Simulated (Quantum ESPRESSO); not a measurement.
# 1T-TaSe2, 1 layer: k-mesh convergence, part 2 of 3

Wanted: the cheapest sound input for 1T-TaSe2, 1 layer, from a series that sets result against time.

Quantum ESPRESSO 7.5; plane-wave DFT, PBE, SSSP efficiency pseudopotentials.

So far. Step 2 (Self-consistent run: 21×21×1 points): The run needed 19 iterations to bring the estimated error under 1e-07 Ry; the largest force on any atom, held or free, is 2.27 eV/Å, so this geometry is far from relaxed and its levels are not those of the real material. The starting moments died out.

### 3. SCF with pw.x: 15×15×1 points

c1.in

```
&control
  prefix = 'c1'
  outdir = './out'
  pseudo_dir = './pseudo'
  calculation = 'scf'
  tprnfor = .true.
/
&system
  ibrav = 0
  nat = 3
  ntyp = 2
  ecutwfc = 45
  ecutrho = 360
  occupations = 'smearing'
  smearing = 'fd'
  degauss = 0.004
  assume_isolated = 'esm'
  esm_bc = 'bc1'
  nspin = 2
  starting_magnetization(2) = 0.17
/
&electrons
  conv_thr = 1e-07
  mixing_beta = 0.4
  electron_maxstep = 120
  mixing_mode = 'local-TF'
/
ATOMIC_SPECIES
  Se  78.9710  Se_pbe_v1.uspp.F.UPF
  Ta  180.9479  Ta_pbe_v1.uspp.F.UPF
CELL_PARAMETERS angstrom
  3.47000000000000 0.00000000000000 0.00000000000000
  -1.73500000000000 3.00510815113200 0.00000000000000
  0.00000000000000 0.00000000000000 20.76768717738969
ATOMIC_POSITIONS crystal
  Se  0.666666666667 0.333333333333 -0.090710321886
  Ta  0.000000000000 0.000000000000 0.000000000000
  Se  0.333333333333 0.666666666667 0.090710321886
K_POINTS automatic
  15 15 1 0 0 0
```

Run with:

```sh
> OMP_NUM_THREADS=1 mpirun -n 4 pw.x -nk 4 -in c1.in > c1.out
```

Log:

```text
[banner, memory and clock lines left out]
Program PWSCF v.7.5 starts
[...]
Message from routine setup:
[...]
number of electrons       =        25.00
     number of Kohn-Sham states=           17
     kinetic-energy cutoff     =      45.0000  Ry
     charge density cutoff     =     360.0000  Ry
[...]
number of k points=    27  Fermi-Dirac smearing, width (Ry)=  0.0040
[...]
Dense  grid:   168669 G-vectors     FFT dimensions: (  40,  40, 240)
[...]
negative rho (up, down):  5.611E-02 3.975E-02
     Starting wfcs are   21 randomized atomic wfcs
[...]
negative rho (up, down):  5.315E-02 4.307E-02
[...]
estimated scf accuracy    <       0.15949032 Ry
     total magnetization       =     0.54 Bohr mag/cell
     absolute magnetization    =     0.76 Bohr mag/cell
[...]
negative rho (up, down):  5.033E-02 4.711E-02
[...]
estimated scf accuracy    <       0.04904181 Ry
     total magnetization       =     0.48 Bohr mag/cell
     absolute magnetization    =     0.66 Bohr mag/cell
[...]
negative rho (up, down):  5.022E-02 4.644E-02
[...]
estimated scf accuracy    <       0.02024763 Ry
     total magnetization       =     0.36 Bohr mag/cell
     absolute magnetization    =     0.48 Bohr mag/cell
[...]
negative rho (up, down):  4.900E-02 4.975E-02
[...]
estimated scf accuracy    <       0.05081792 Ry
     total magnetization       =     0.37 Bohr mag/cell
     absolute magnetization    =     0.53 Bohr mag/cell
[...]
negative rho (up, down):  4.937E-02 5.042E-02
[...]
estimated scf accuracy    <       0.03551454 Ry
     total magnetization       =     0.20 Bohr mag/cell
     absolute magnetization    =     0.29 Bohr mag/cell
[...]
negative rho (up, down):  5.005E-02 5.005E-02
[...]
estimated scf accuracy    <       0.01151202 Ry
     total magnetization       =     0.12 Bohr mag/cell
     absolute magnetization    =     0.20 Bohr mag/cell
[...]
negative rho (up, down):  5.038E-02 4.976E-02
[...]
estimated scf accuracy    <       0.00548914 Ry
     total magnetization       =     0.08 Bohr mag/cell
     absolute magnetization    =     0.15 Bohr mag/cell
[...]
negative rho (up, down):  5.012E-02 4.997E-02
[...]
estimated scf accuracy    <       0.00161359 Ry
     total magnetization       =     0.08 Bohr mag/cell
     absolute magnetization    =     0.12 Bohr mag/cell
[...]
negative rho (up, down):  5.013E-02 5.043E-02
[...]
estimated scf accuracy    <       0.00142899 Ry
     total magnetization       =     0.10 Bohr mag/cell
     absolute magnetization    =     0.14 Bohr mag/cell
[...]
negative rho (up, down):  5.028E-02 5.039E-02
[...]
estimated scf accuracy    <       0.00096505 Ry
     total magnetization       =     0.07 Bohr mag/cell
     absolute magnetization    =     0.10 Bohr mag/cell
[...]
negative rho (up, down):  4.964E-02 5.026E-02
[...]
estimated scf accuracy    <       0.00049009 Ry
     total magnetization       =     0.04 Bohr mag/cell
     absolute magnetization    =     0.06 Bohr mag/cell
[...]
negative rho (up, down):  5.005E-02 5.030E-02
[...]
estimated scf accuracy    <       0.00038633 Ry
     total magnetization       =     0.02 Bohr mag/cell
     absolute magnetization    =     0.03 Bohr mag/cell
[...]
negative rho (up, down):  5.043E-02 5.027E-02
[...]
estimated scf accuracy    <       0.00009638 Ry
     total magnetization       =     0.01 Bohr mag/cell
     absolute magnetization    =     0.02 Bohr mag/cell
[...]
negative rho (up, down):  5.034E-02 5.025E-02
[...]
estimated scf accuracy    <       0.00001407 Ry
     total magnetization       =     0.00 Bohr mag/cell
     absolute magnetization    =     0.01 Bohr mag/cell
[...]
negative rho (up, down):  5.032E-02 5.024E-02
[...]
estimated scf accuracy    <       0.00005260 Ry
     total magnetization       =    -0.00 Bohr mag/cell
     absolute magnetization    =     0.00 Bohr mag/cell
[...]
negative rho (up, down):  5.026E-02 5.024E-02
[...]
estimated scf accuracy    <       0.00001995 Ry
     total magnetization       =     0.00 Bohr mag/cell
     absolute magnetization    =     0.00 Bohr mag/cell
[...]
negative rho (up, down):  5.025E-02 5.024E-02
[...]
estimated scf accuracy    <       0.00000349 Ry
     total magnetization       =     0.01 Bohr mag/cell
     absolute magnetization    =     0.01 Bohr mag/cell
[...]
negative rho (up, down):  5.025E-02 5.024E-02
[...]
estimated scf accuracy    <       0.00000170 Ry
     total magnetization       =     0.00 Bohr mag/cell
     absolute magnetization    =     0.01 Bohr mag/cell
[...]
negative rho (up, down):  5.025E-02 5.025E-02
[...]
estimated scf accuracy    <       0.00000035 Ry
     total magnetization       =     0.00 Bohr mag/cell
     absolute magnetization    =     0.00 Bohr mag/cell
[...]
negative rho (up, down):  5.025E-02 5.025E-02
[...]
estimated scf accuracy    <       0.00000100 Ry
     total magnetization       =     0.00 Bohr mag/cell
     absolute magnetization    =     0.00 Bohr mag/cell
[...]
negative rho (up, down):  5.025E-02 5.025E-02
[...]
the Fermi energy is    -4.8599 ev
!    total energy              =    -229.22101147 Ry
     estimated scf accuracy    <       0.00000009 Ry
     smearing contrib. (-TS)   =      -0.00169559 Ry
     internal energy E=F+TS    =    -229.21931589 Ry
[...]
one-electron contribution =     615.31985834 Ry
     hartree contribution      =    -311.76365288 Ry
     xc contribution           =    -101.37353447 Ry
     ewald contribution        =    -431.40198687 Ry
     total magnetization       =     0.00 Bohr mag/cell
     absolute magnetization    =     0.00 Bohr mag/cell
     convergence has been achieved in  21 iterations
     negative rho (up, down):  5.025E-02 5.025E-02
[...]
Total force =     0.123690     Total SCF correction =     0.000711
[...]
```

Elapsed: 1.8 min, on 4 MPI ranks of Arm Neoverse V2, shared host; peak memory 1.6 GiB; 7.3 min of CPU time.

Read from the output:

* free energy: -3118.7107 eV
* energy at zero smearing: -3118.6992 eV
* Fermi energy: -4.860 eV
* site moments: -1.00e-4, 8.00e-4, -1.00e-4 μB
* vacuum line at the lower end of the cell, over the Fermi level: 4.860 eV
* vacuum line at the upper end of the cell, over the Fermi level: 4.860 eV

The program's own clock; routines nest. Time by routine:

| routine | wall time (s) | calls |
| --- | --- | --- |
| PWSCF | 108.9 | 1 |
| electrons | 105.4 | 1 |
| c_bands | 60.95 | 22 |
| cegterg | 51.76 | 308 |
| h_psi | 41.16 | 1837 |
| fftw | 36.42 | 37520 |
| vloc_psi | 34.83 | 1837 |
| sum_band | 22.07 | 22 |
| newd | 8.69 | 22 |
| mix_rho | 7.51 | 22 |
| v_of_rho | 6.37 | 22 |
| ffts | 4.31 | 2540 |
| calbec | 4.15 | 2201 |
| add_vuspsi | 3.11 | 1837 |

Counted from each run's own zero (the Fermi level), the vacuum level differs from the first run's by -2 meV.

### 4. SCF with pw.x: 11×11×1 points

c2.in, as its differences from the input of step 3:

```diff
@@ -1,3 +1,3 @@
 &control
-  prefix = 'c1'
+  prefix = 'c2'
   outdir = './out'
@@ -39,2 +39,2 @@
 K_POINTS automatic
-  15 15 1 0 0 0
+  11 11 1 0 0 0
```

Run with:

```sh
> OMP_NUM_THREADS=1 mpirun -n 4 pw.x -nk 4 -in c2.in > c2.out
```

Log:

```text
[banner, memory and clock lines left out]
Program PWSCF v.7.5 starts
[...]
Message from routine setup:
[...]
number of electrons       =        25.00
     number of Kohn-Sham states=           17
     kinetic-energy cutoff     =      45.0000  Ry
     charge density cutoff     =     360.0000  Ry
[...]
number of k points=    16  Fermi-Dirac smearing, width (Ry)=  0.0040
[...]
Dense  grid:   168669 G-vectors     FFT dimensions: (  40,  40, 240)
[...]
negative rho (up, down):  5.611E-02 3.975E-02
     Starting wfcs are   21 randomized atomic wfcs
[...]
negative rho (up, down):  5.315E-02 4.307E-02
[...]
estimated scf accuracy    <       0.15836245 Ry
     total magnetization       =     0.51 Bohr mag/cell
     absolute magnetization    =     0.75 Bohr mag/cell
[...]
negative rho (up, down):  5.029E-02 4.715E-02
[...]
estimated scf accuracy    <       0.04937197 Ry
     total magnetization       =     0.44 Bohr mag/cell
     absolute magnetization    =     0.65 Bohr mag/cell
[...]
negative rho (up, down):  5.012E-02 4.648E-02
[...]
estimated scf accuracy    <       0.01998653 Ry
     total magnetization       =     0.31 Bohr mag/cell
     absolute magnetization    =     0.45 Bohr mag/cell
[...]
negative rho (up, down):  4.900E-02 4.977E-02
[...]
estimated scf accuracy    <       0.05607363 Ry
     total magnetization       =     0.32 Bohr mag/cell
     absolute magnetization    =     0.51 Bohr mag/cell
[...]
negative rho (up, down):  4.937E-02 5.039E-02
[...]
estimated scf accuracy    <       0.03669583 Ry
     total magnetization       =     0.19 Bohr mag/cell
     absolute magnetization    =     0.29 Bohr mag/cell
[...]
negative rho (up, down):  5.006E-02 5.002E-02
[...]
estimated scf accuracy    <       0.01204876 Ry
     total magnetization       =     0.12 Bohr mag/cell
     absolute magnetization    =     0.20 Bohr mag/cell
[...]
negative rho (up, down):  5.030E-02 4.979E-02
[...]
estimated scf accuracy    <       0.00600701 Ry
     total magnetization       =     0.09 Bohr mag/cell
     absolute magnetization    =     0.16 Bohr mag/cell
[...]
negative rho (up, down):  5.004E-02 4.997E-02
[...]
estimated scf accuracy    <       0.00183057 Ry
     total magnetization       =     0.10 Bohr mag/cell
     absolute magnetization    =     0.14 Bohr mag/cell
[...]
negative rho (up, down):  5.014E-02 5.040E-02
[...]
estimated scf accuracy    <       0.00191437 Ry
     total magnetization       =     0.12 Bohr mag/cell
     absolute magnetization    =     0.16 Bohr mag/cell
[...]
negative rho (up, down):  5.029E-02 5.043E-02
[...]
estimated scf accuracy    <       0.00164341 Ry
     total magnetization       =     0.09 Bohr mag/cell
     absolute magnetization    =     0.13 Bohr mag/cell
[...]
negative rho (up, down):  4.961E-02 5.031E-02
[...]
estimated scf accuracy    <       0.00081345 Ry
     total magnetization       =     0.06 Bohr mag/cell
     absolute magnetization    =     0.08 Bohr mag/cell
[...]
negative rho (up, down):  4.990E-02 5.029E-02
[...]
estimated scf accuracy    <       0.00014077 Ry
     total magnetization       =     0.02 Bohr mag/cell
     absolute magnetization    =     0.04 Bohr mag/cell
[...]
negative rho (up, down):  5.023E-02 5.015E-02
[...]
estimated scf accuracy    <       0.00005540 Ry
     total magnetization       =     0.03 Bohr mag/cell
     absolute magnetization    =     0.04 Bohr mag/cell
[...]
negative rho (up, down):  5.032E-02 5.026E-02
[...]
estimated scf accuracy    <       0.00007348 Ry
     total magnetization       =     0.01 Bohr mag/cell
     absolute magnetization    =     0.01 Bohr mag/cell
[...]
negative rho (up, down):  5.030E-02 5.026E-02
[...]
estimated scf accuracy    <       0.00001851 Ry
     total magnetization       =     0.00 Bohr mag/cell
     absolute magnetization    =     0.01 Bohr mag/cell
[...]
negative rho (up, down):  5.028E-02 5.025E-02
[...]
estimated scf accuracy    <       0.00000812 Ry
     total magnetization       =     0.01 Bohr mag/cell
     absolute magnetization    =     0.01 Bohr mag/cell
[...]
negative rho (up, down):  5.025E-02 5.024E-02
[...]
estimated scf accuracy    <       0.00000184 Ry
     total magnetization       =     0.01 Bohr mag/cell
     absolute magnetization    =     0.01 Bohr mag/cell
[...]
negative rho (up, down):  5.024E-02 5.025E-02
[...]
estimated scf accuracy    <       0.00000028 Ry
     total magnetization       =     0.00 Bohr mag/cell
     absolute magnetization    =     0.00 Bohr mag/cell
[...]
negative rho (up, down):  5.025E-02 5.025E-02
[...]
the Fermi energy is    -4.8680 ev
!    total energy              =    -229.22104501 Ry
     estimated scf accuracy    <       0.00000002 Ry
     smearing contrib. (-TS)   =      -0.00177129 Ry
     internal energy E=F+TS    =    -229.21927372 Ry
[...]
one-electron contribution =     615.31085405 Ry
     hartree contribution      =    -311.75382880 Ry
     xc contribution           =    -101.37431210 Ry
     ewald contribution        =    -431.40198687 Ry
     total magnetization       =     0.00 Bohr mag/cell
     absolute magnetization    =     0.00 Bohr mag/cell
     convergence has been achieved in  19 iterations
     negative rho (up, down):  5.025E-02 5.025E-02
[...]
Total force =     0.125338     Total SCF correction =     0.000106
[...]
```

Wall time 72 s (4 MPI ranks); peak memory 1.5 GiB; 4.8 min of CPU time.

Numbers from this step:

* free energy: -3118.7112 eV
* energy at zero smearing: -3118.6991 eV
* Fermi energy: -4.868 eV
* site moments: -2.00e-4, 0.0025, -2.00e-4 μB
* vacuum line at the lower end of the cell, over the Fermi level: 4.868 eV
* vacuum line at the upper end of the cell, over the Fermi level: 4.868 eV

The program's own clock; routines nest. Time by routine:

```csv
routine,wall time (s),calls
PWSCF,71.29,1
electrons,68.29,1
c_bands,31.84,20
cegterg,26.73,160
h_psi,21.31,948
fftw,18.89,19372
vloc_psi,18.05,948
sum_band,16.66,20
newd,7.59,20
mix_rho,6.76,20
v_of_rho,5.72,20
ffts,3.87,2254
fft,2.54,515
calbec,2.15,1140
```

Counted from each run's own zero (the Fermi level), the vacuum level differs from the first run's by +7 meV.

### 5. Self-consistent run: 8×8×1 points

c3.in, as its differences from the input of step 4:

```diff
@@ -1,3 +1,3 @@
 &control
-  prefix = 'c2'
+  prefix = 'c3'
   outdir = './out'
@@ -39,2 +39,2 @@
 K_POINTS automatic
-  11 11 1 0 0 0
+  8 8 1 0 0 0
```

Run with:

```sh
> OMP_NUM_THREADS=1 mpirun -n 4 pw.x -nk 4 -in c3.in > c3.out
```

Log:

```text
[banner, memory and clock lines left out]
Program PWSCF v.7.5 starts
[...]
Message from routine setup:
[...]
number of electrons       =        25.00
     number of Kohn-Sham states=           17
     kinetic-energy cutoff     =      45.0000  Ry
     charge density cutoff     =     360.0000  Ry
[...]
number of k points=    10  Fermi-Dirac smearing, width (Ry)=  0.0040
[...]
Dense  grid:   168669 G-vectors     FFT dimensions: (  40,  40, 240)
[...]
negative rho (up, down):  5.611E-02 3.975E-02
     Starting wfcs are   21 randomized atomic wfcs
[...]
negative rho (up, down):  5.316E-02 4.307E-02
[...]
estimated scf accuracy    <       0.15759857 Ry
     total magnetization       =     0.60 Bohr mag/cell
     absolute magnetization    =     0.78 Bohr mag/cell
[...]
negative rho (up, down):  5.040E-02 4.704E-02
[...]
estimated scf accuracy    <       0.04734550 Ry
     total magnetization       =     0.54 Bohr mag/cell
     absolute magnetization    =     0.69 Bohr mag/cell
[...]
negative rho (up, down):  5.040E-02 4.663E-02
[...]
estimated scf accuracy    <       0.01884004 Ry
     total magnetization       =     0.44 Bohr mag/cell
     absolute magnetization    =     0.53 Bohr mag/cell
[...]
negative rho (up, down):  4.901E-02 4.966E-02
[...]
estimated scf accuracy    <       0.03320119 Ry
     total magnetization       =     0.44 Bohr mag/cell
     absolute magnetization    =     0.55 Bohr mag/cell
[...]
negative rho (up, down):  4.929E-02 5.052E-02
[...]
estimated scf accuracy    <       0.03555245 Ry
     total magnetization       =     0.30 Bohr mag/cell
     absolute magnetization    =     0.36 Bohr mag/cell
[...]
negative rho (up, down):  4.966E-02 5.035E-02
[...]
estimated scf accuracy    <       0.01494392 Ry
     total magnetization       =     0.20 Bohr mag/cell
     absolute magnetization    =     0.25 Bohr mag/cell
[...]
negative rho (up, down):  5.043E-02 4.974E-02
[...]
estimated scf accuracy    <       0.01137429 Ry
     total magnetization       =     0.16 Bohr mag/cell
     absolute magnetization    =     0.21 Bohr mag/cell
[...]
negative rho (up, down):  5.035E-02 5.023E-02
[...]
estimated scf accuracy    <       0.00368837 Ry
     total magnetization       =     0.08 Bohr mag/cell
     absolute magnetization    =     0.16 Bohr mag/cell
[...]
negative rho (up, down):  4.977E-02 5.048E-02
[...]
estimated scf accuracy    <       0.00207048 Ry
     total magnetization       =     0.02 Bohr mag/cell
     absolute magnetization    =     0.06 Bohr mag/cell
[...]
negative rho (up, down):  5.012E-02 5.038E-02
[...]
estimated scf accuracy    <       0.00056565 Ry
     total magnetization       =     0.08 Bohr mag/cell
     absolute magnetization    =     0.11 Bohr mag/cell
[...]
negative rho (up, down):  5.008E-02 5.039E-02
[...]
estimated scf accuracy    <       0.00133374 Ry
     total magnetization       =     0.05 Bohr mag/cell
     absolute magnetization    =     0.08 Bohr mag/cell
[...]
negative rho (up, down):  5.012E-02 5.027E-02
[...]
estimated scf accuracy    <       0.00072704 Ry
     total magnetization       =     0.04 Bohr mag/cell
     absolute magnetization    =     0.07 Bohr mag/cell
[...]
negative rho (up, down):  5.010E-02 5.023E-02
[...]
estimated scf accuracy    <       0.00025842 Ry
     total magnetization       =     0.03 Bohr mag/cell
     absolute magnetization    =     0.04 Bohr mag/cell
[...]
negative rho (up, down):  5.014E-02 5.023E-02
[...]
estimated scf accuracy    <       0.00009203 Ry
     total magnetization       =     0.01 Bohr mag/cell
     absolute magnetization    =     0.02 Bohr mag/cell
[...]
negative rho (up, down):  5.019E-02 5.025E-02
[...]
estimated scf accuracy    <       0.00001287 Ry
     total magnetization       =    -0.00 Bohr mag/cell
     absolute magnetization    =     0.00 Bohr mag/cell
[...]
negative rho (up, down):  5.024E-02 5.025E-02
[...]
estimated scf accuracy    <       0.00000608 Ry
     total magnetization       =     0.00 Bohr mag/cell
     absolute magnetization    =     0.01 Bohr mag/cell
[...]
negative rho (up, down):  5.023E-02 5.024E-02
[...]
estimated scf accuracy    <       0.00000430 Ry
     total magnetization       =     0.00 Bohr mag/cell
     absolute magnetization    =     0.01 Bohr mag/cell
[...]
negative rho (up, down):  5.024E-02 5.025E-02
[...]
estimated scf accuracy    <       0.00000031 Ry
     total magnetization       =     0.00 Bohr mag/cell
     absolute magnetization    =     0.00 Bohr mag/cell
[...]
negative rho (up, down):  5.025E-02 5.025E-02
[...]
the Fermi energy is    -4.8638 ev
!    total energy              =    -229.22077484 Ry
     estimated scf accuracy    <       0.00000008 Ry
     smearing contrib. (-TS)   =      -0.00178588 Ry
     internal energy E=F+TS    =    -229.21898896 Ry
[...]
one-electron contribution =     615.31606044 Ry
     hartree contribution      =    -311.75981537 Ry
     xc contribution           =    -101.37324715 Ry
     ewald contribution        =    -431.40198687 Ry
     total magnetization       =     0.00 Bohr mag/cell
     absolute magnetization    =     0.00 Bohr mag/cell
     convergence has been achieved in  19 iterations
     negative rho (up, down):  5.025E-02 5.025E-02
[...]
Total force =     0.123968     Total SCF correction =     0.000018
[...]
```

It took 59 s on 4 MPI ranks; peak memory 1.5 GiB; 3.9 min of CPU time.

Numbers from this step:

- free energy: -3118.7075 eV
- energy at zero smearing: -3118.6954 eV
- Fermi energy: -4.864 eV
- site moments: -1.00e-4, 0.0017, -1.00e-4 μB
- vacuum line at the lower end of the cell, over the Fermi level: 4.864 eV
- vacuum line at the upper end of the cell, over the Fermi level: 4.864 eV

The program's own clock; routines nest. Time by routine:

```
  routine  wall time (s)  calls
    PWSCF          58.69      1
electrons          55.99      1
  c_bands          20.52     20
  cegterg          17.05    100
 sum_band          15.42     20
    h_psi          13.58    572
     fftw          12.07  12302
 vloc_psi          11.52    572
     newd           7.91     20
  mix_rho            6.6     20
 v_of_rho            5.8     20
     ffts           3.78   2194
      fft           2.56    515
 init_run           1.59      1
```

Counted from each run's own zero (the Fermi level), the vacuum level differs from the first run's by +2 meV.

(Part 2 of 3 ends here.)

[Logs are printed without paths, hosts, clocks, repeated set-up lines and the standing remarks that a program may print on its own settings, such as how far it seeks lower states.]

[Hosts, paths, dates, database ids (printed as entryN), source tags and the programs' standing remarks are cut or masked in the printed files.]

[Maps of the electrostatic potential energy from the unnamed code leave out the sawtooth potential of an applied field or a dipole correction, so their vacuum need not be flat; planar profiles and work functions include it.]
